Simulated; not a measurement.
# Simulated STM of Ta2NF2 MXene, 2 layers, AB, part 4 of 4

Wanted: filled- and empty-state images of Ta2NF2 MXene, 2 layers, AB.

Plane-wave DFT, PBE-D4, built-in PAW (the session's first sound run).

So far, work function, upper face (eV): step 3 (band densities for the images) 3.61.

## Step 5: Varying the input: basis.xc_grid = 1 and hamiltonian.xc = "r2scan"

This step: plane-wave DFT, PBE-D4, built-in PAW; Tersoff-Hamann images, but for the change named below.

Another changed input: it repeats the earlier run that gave the images with basis.xc_grid to 1 and hamiltonian.xc from pbe to r2scan; its output block differs too.

Input file input.yaml:

```yaml
crystal:
  lattice:
    - [3.2854653042, 0.0, 0.0]
    - [-1.6427326521, 2.8452964167, 0.0]
    - [0.0, 0.0, 29.2471244804]
  atoms:
    - { symbol: F, position: [0.3333333333, 0.6666666667, 0.2906268616] }
    - { symbol: Ta, position: [0.6666666667, 0.3333333333, 0.3362334829] }
    - { symbol: "N", position: [0.0, 0.0, 0.3701789229] }
    - { symbol: Ta, position: [0.3333333333, 0.6666666667, 0.4041718644] }
    - { symbol: F, position: [0.6666666667, 0.3333333333, 0.449627322] }
    - { symbol: F, position: [0.6666666667, 0.3333333333, 0.5503726672] }
    - { symbol: Ta, position: [0.0, 0.0, 0.5958281317] }
    - { symbol: "N", position: [0.3333333333, 0.6666666667, 0.6298210846] }
    - { symbol: Ta, position: [0.6666666667, 0.3333333333, 0.6637665149] }
    - { symbol: F, position: [0.0, 0.0, 0.7093731384] }
kpoints:
  mp_grid: { grid: [24, 24, 1] }
hamiltonian:
  xc: r2scan
  dispersion: d4
scf:
  occupations: { method: fermi_dirac, width: 0.05 }
  convergence: { dr2_threshold: 1.0e-09 }
  n_extra_bands: 18
efield:
  axis: 3
  dipole_correction: true
  ramp_position: 0.97
  ramp_width: 0.06
output:
  band_densities: [{ e_range: [-1.5, 0] }, { e_range: [0, 1.5] }]
  write_potential: true
  write_density: true
  volumetric_format: npy
basis:
  ecutwfc: "600 eV"
  xc_grid: 1
```

Started as:

```console
$ dft run input.yaml --threads 4 --pin off --max-ram 6144MiB --backend cpu --events-out ev --progress --plain --runs-dir out
```

Numbers of over 12 decimals in the logs are rounded to 6 here.

The program printed:

```text
[...]
Crystal: 10 atoms, lattice volume = 273.406 Å³
Basis set: ecut = 600 eV, 9237 PW (Γ)
Bands: 63, of which v1, the nominal top of the filled ones, is band 45 counted from 1 (44 counted from 0)
Symmetry: 6 space group operations
k-points: 61 of 576 (time reversal used)
[...]
SCF iter   1: F=—  HF=-43791.522095 eV  |F-HF|=—  |Δ(HF+E_count)|=         —  Δρ=9.58e-3  dr2=2.57e-1  dr2_τ=4.94e-1  ethr=1.77e-3  p=0.000 e·Å  D=1.01e-8 V/Å  ΔV_dip=-0.00 eV  dr2_dipole=6.78e-7  V_vac-E_F(+/−)=4.22/4.22 eV  ⟨swp⟩=8.2  Hψ=18326  notcnv=0  defer=360
[...]
SCF iter  10: F=-43791.796307 eV  HF=-43791.796307 eV  |F-HF|=6.13e-9  |Δ(HF+E_count)|=   2.26e-9  Δρ=4.21e-7  dr2=3.79e-10  dr2_τ=3.43e-11  ethr=1.11e-12  p=-0.000 e·Å  D=-1.87e-8 V/Å  ΔV_dip=0.00 eV  dr2_dipole=1.17e-15  V_vac-E_F(+/−)=3.58/3.58 eV  ⟨swp⟩=16.2  Hψ=18108  notcnv=0
SCF 1 converged in 10 iterations: F = -43791.796307 eV  dr2 = 3.79e-10
[...]
SCF converged after 10 iterations
Free energy (F): -43791.796307 eV
[...]
Internal energy: -43791.768862 eV  (E = F + TS)
E sigma→0 (E₀):  -43791.782585 eV
Entropy (-TS):   -0.027445 eV (-2.744 meV/atom)
Fermi energy:    4.992319 eV
Dipole field:    D = 0.000000 V/Å  (p = 0.000000 e·Å, saw-weighted, corrected)
Work function:   Φ+ = 3.5802 eV   Φ− = 3.5802 eV
[...]
--- Band table (eV; the first three rows and the last of 61) ---
  k-point 0: bands = [... 41 lower, 2.4710, 2.4713, 2.4713, 4.3115, 4.4969, 4.9479, 5.0664, 6.2806, ... 14 higher]
  k-point 1: bands = [... 41 lower, 2.4233, 2.5070, 2.5073, 4.3609, 4.5335, 5.0368, 5.1509, 6.2116, ... 14 higher]
  k-point 2: bands = [... 41 lower, 2.2981, 2.6131, 2.6136, 4.4846, 4.6175, 5.2707, 5.3673, 6.0559, ... 14 higher]
  k-point 60: bands = [... 41 lower, 3.3143, 3.3143, 3.3435, 3.3612, 3.3612, 7.2171, 7.2174, 7.2174, ... 14 higher]
--- Band densities, each state counted as filled ---
  window                                       electrons  max residual (eV)  cut levels
  e_range: [-1.5, 0]                            3.927083             3.9e-6           0
  e_range: [0, 1.5]                             5.677083             3.8e-4           0
```

It took 78 s on 4 threads of Arm Neoverse V2, shared host; peak memory 2.3 GiB; 5.2 min of CPU time.

Numbers from this step:

| Item | Value |
| --- | --- |
| energy at zero smearing | -43791.7826 eV |
| work function, upper face | 3.580 eV |
| dipole along the normal | 3.14e-8 e·Å |
| decay constant at -1.5 V | 1.075 Å⁻¹ |
| decay constant at +1.5 V | 0.8521 Å⁻¹ |

Tip height over the top atom over a1 and a2. Constant current at the density 9.543e-06 e/Å^3, sample bias -1.5 V.

Values in Å, 12 rows by 16 columns, each cell a mean:
```
3.019 3.015 3.010 3.002 2.994 2.987 2.982 2.980 2.981 2.984 2.990 2.997 3.005 3.013 3.017 3.019
3.014 3.007 2.998 2.987 2.976 2.968 2.963 2.962 2.966 2.974 2.984 2.995 3.005 3.013 3.017 3.017
3.006 2.996 2.984 2.970 2.958 2.950 2.947 2.951 2.959 2.971 2.985 2.997 3.007 3.014 3.016 3.014
2.999 2.986 2.972 2.957 2.946 2.941 2.942 2.949 2.962 2.977 2.991 3.003 3.011 3.016 3.015 3.009
2.993 2.978 2.964 2.951 2.944 2.943 2.948 2.960 2.974 2.989 3.003 3.012 3.018 3.019 3.014 3.006
2.991 2.977 2.965 2.955 2.952 2.956 2.965 2.978 2.992 3.005 3.015 3.021 3.024 3.021 3.015 3.005
2.992 2.981 2.973 2.968 2.969 2.975 2.984 2.996 3.008 3.018 3.025 3.027 3.027 3.022 3.015 3.005
2.996 2.989 2.985 2.984 2.987 2.993 3.002 3.012 3.020 3.026 3.029 3.030 3.028 3.022 3.015 3.006
3.004 3.001 3.000 3.001 3.004 3.008 3.015 3.021 3.025 3.028 3.029 3.028 3.025 3.020 3.015 3.009
3.012 3.011 3.011 3.012 3.013 3.016 3.018 3.021 3.023 3.024 3.024 3.022 3.021 3.018 3.015 3.013
3.017 3.017 3.017 3.016 3.015 3.014 3.014 3.014 3.014 3.014 3.014 3.014 3.014 3.015 3.016 3.017
3.020 3.019 3.017 3.013 3.008 3.004 3.001 2.999 2.999 3.000 3.002 3.005 3.009 3.013 3.017 3.019
```
Columns: a1 from 0 to 0.963; rows upwards: a2 from 0 to 0.963.

Tip height over the top atom over a1 and a2. Constant current at the density 1.817e-04 e/Å^3, sample bias +1.5 V.

Ten even steps from '_' (2.991 Å) to '@' (3.004 Å):
```
____..::--==++**##%%@@@@@@@@@@@@@@%%##**++==--::..____
__..::--==++**##%%@@@@@@@@@@@@@@@@%%##**++==--::..____
::::--==++**##%%%%@@@@@@@@@@@@@@%%%%##**++==--::::....
----==++**##%%%%@@@@@@@@@@@@@@@@%%%%##**++==----::::::
--==++**##%%%%@@@@@@@@@@@@@@@@@@%%%%##**++==----------
==++**##%%%%@@@@@@@@@@@@@@@@@@@@%%%%##**++====------==
++**##%%%%@@@@@@@@@@@@@@@@@@@@@@%%%%##**++++========++
**##%%%%@@@@@@@@@@@@@@@@@@@@@@@@%%%%##****++++++++++**
##%%@@@@@@@@@@@@@@@@@@@@@@@@@@@@@@%%##******++++******
%%@@@@@@@@@@@@@@@@@@@@@@@@@@@@@@@@%%##**************##
@@@@@@@@@@@@@@@@@@@@@@@@@@@@@@@@@@%%##************##%%
@@@@@@@@@@@@@@@@@@@@@@@@@@@@@@@@%%%%##**********##%%%%
@@@@@@@@@@@@@@@@@@@@@@@@@@@@@@@@%%##************##%%@@
@@@@@@@@@@@@@@@@@@@@@@@@@@@@@@%%%%##**********##%%%%@@
@@@@@@@@@@@@@@@@@@@@@@@@@@@@%%%%##************##%%%%@@
@@@@@@%%%%%%%%%%%%@@@@@@%%%%%%##**************##%%%%%%
%%%%%%%%%%%%%%%%%%%%%%%%%%####******++++******####%%%%
##########################********++++++********######
**********************************++++****************
++++++++++++++++**************************************
==============++++********************************++++
------------====++++**************************++++====
--::::::------==++++********########********++++==----
::....::::----==++******####%%%%%%####******++==----::
______..::----==++****##%%%%%%%%%%%%##****++==----::..
______..::--==++****##%%%%@@@@@@%%%%##****++==--::..__
______::----==++**##%%@@@@@@@@@@@@%%##**++==----::____
```
Columns: a1 from 0 to 0.963; rows upwards: a2 from 0 to 0.963.

```tsv
quantity	this run	earlier run	difference
work function, upper face (eV)	3.580	3.608	-0.028
decay constant at -1.5 V (Å⁻¹)	1.075	1.043	0.032
corrugation at -1.5 V, setpoint from 3 Å (Å)	0.09207	0.07817	0.014
decay constant at +1.5 V (Å⁻¹)	0.8521	0.8743	-0.022
corrugation at +1.5 V, setpoint from 3 Å (Å)	0.01261	0.01171	9.1e-4
```

What moves beyond 0.01 in its unit (for the dipole 0.5 % and 5e-5 e·Å, for corrugations under 0.1 Å a tenth of their size): decay constant at -1.5 V (+0.0317 Å⁻¹), work function, upper face (-0.0275 eV), decay constant at +1.5 V (-0.0221 Å⁻¹) and corrugation at -1.5 V, setpoint from 3 Å (+0.0139 Å).

## Step 6: Summary of results

```
work function                                                       : 3.61 eV
filled states, sample bias -1 V, setpoint the mean density at 3 Å   : corrugation 0.069 Å, highest over Ta
filled states, sample bias -1 V, setpoint the mean density at 5 Å   : corrugation 0.012 Å, highest over F
filled states, sample bias -1.5 V, setpoint the mean density at 3 Å : corrugation 0.078 Å, highest over F
filled states, sample bias -1.5 V, setpoint the mean density at 5 Å : corrugation 0.013 Å, highest over F
filled states, sample bias -2.5 V, setpoint the mean density at 3 Å : corrugation 0.091 Å, highest over F
filled states, sample bias -2.5 V, setpoint the mean density at 5 Å : corrugation 0.014 Å, highest over F
empty states, sample bias +1 V, setpoint the mean density at 3 Å    : corrugation 0.019 Å, highest over F
empty states, sample bias +1 V, setpoint the mean density at 5 Å    : corrugation 0.0068 Å, too flat to name a site
empty states, sample bias +1.5 V, setpoint the mean density at 3 Å  : corrugation 0.012 Å, highest over F
empty states, sample bias +1.5 V, setpoint the mean density at 5 Å  : corrugation 0.0067 Å, too flat to name a site
empty states, sample bias +2.5 V, setpoint the mean density at 3 Å  : corrugation 0.031 Å, highest over Ta
empty states, sample bias +2.5 V, setpoint the mean density at 5 Å  : corrugation 0.0070 Å, too flat to name a site
```

**Reading.** The bright spots lie over Ta or, by bias and height, over F in the filled states and over F or, by bias and height, over Ta in the empty states, with corrugations from 0.0067 to 0.091 Å. Between 3 and 5 Å the density falls as exp(−2κz) with κ from 0.79 to 1.05 Å⁻¹, so the current drops by a factor of 4.9 to 8.2 per ångström. The Tersoff-Hamann model takes an s-wave tip and leaves out forces between tip and sample. The first relaxation ran with spin and lost its moment, and the later runs have none; other magnetic states were not tried. Spin-orbit coupling is left out, which matters for the bands of elements this heavy. The MXene's terminations sit over the metal atoms of its far layer; the site over carbon or nitrogen, which some compounds prefer, was not run.

[Logs are printed without paths, hosts, clocks, repeated set-up lines and the standing remarks that a program may print on its own settings, such as how far it seeks lower states.]

[Hosts, paths, dates, database ids (printed as entryN), source tags and the programs' standing remarks are cut or masked in the printed files.]
